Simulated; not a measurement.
Rows from a G0W0 calculation on SnS2/SnS2 (1T bilayer) (G0W0 on LDA, plane waves, PAW; PAW set soft_1; 6×6×1 mesh, 274 empty bands, screening to 41 eV, PAW set soft_1 files), in eV. Spin-orbit coupling is left out.

```
row                       k  band   start       Σx  Σc at the solution      Vxc
  A  (0.000, -0.500, 0.000)    c1  -5.526  -10.747              -2.762  -14.577
  B   (0.000, 0.167, 0.000)    v1  -6.839  -18.349               2.122  -16.213
  C   (0.000, 0.167, 0.000)    c2  -3.881  -11.805              -3.246  -16.297
  D   (0.000, 0.167, 0.000)    c1  -3.991  -11.681              -3.217  -16.140
  E  (0.000, -0.500, 0.000)    v1  -7.068  -18.301               2.211  -16.030
  F  (0.000, -0.500, 0.000)    c2  -5.254  -10.826              -2.878  -14.804
```

**Question.** Work out each quasiparticle level and how far it moved.

The quasiparticle equation reads E = start + Σx + Σc(E) − Vxc.

```
row  E (eV)  shift (eV)
  A  -4.458      +1.068
  B  -6.853      −0.014
  C  -2.635      +1.246
  D  -2.749      +1.241
  E  -7.128      −0.059
  F  -4.154      +1.100
```

The gap over the computed points goes from 1.31 eV to 2.40 eV.

Limits: not at the basis limit; coarse mesh for a sheet; no spin-orbit coupling.

Cost of the run (G0W0, LDA, SnS2, 6 atoms, k-mesh 6×6×1, cutoff 420 eV, 274 empty bands, screening cutoff 41 eV, contour deformation): 3 min of wall time on 4 threads of Arm Neoverse V1, shared host.

[Paths, hosts, dates, memory and timing lines, banners, echoed tables and standing remarks are left out of the program output.]

[Logs are printed without paths, hosts, clocks, repeated set-up lines and the standing remarks that a program may print on its own settings, such as how far it seeks lower states.]

[Runs of the session that timed out or met a known fault of the program may be left out.]

[Cells called generated may have been cut or substituted from an entry of the Crystallography Open Database or the Materials Project.]

[Hosts, paths, dates, database ids (printed as entryN), source tags and the programs' standing remarks are cut or masked in the printed files.]
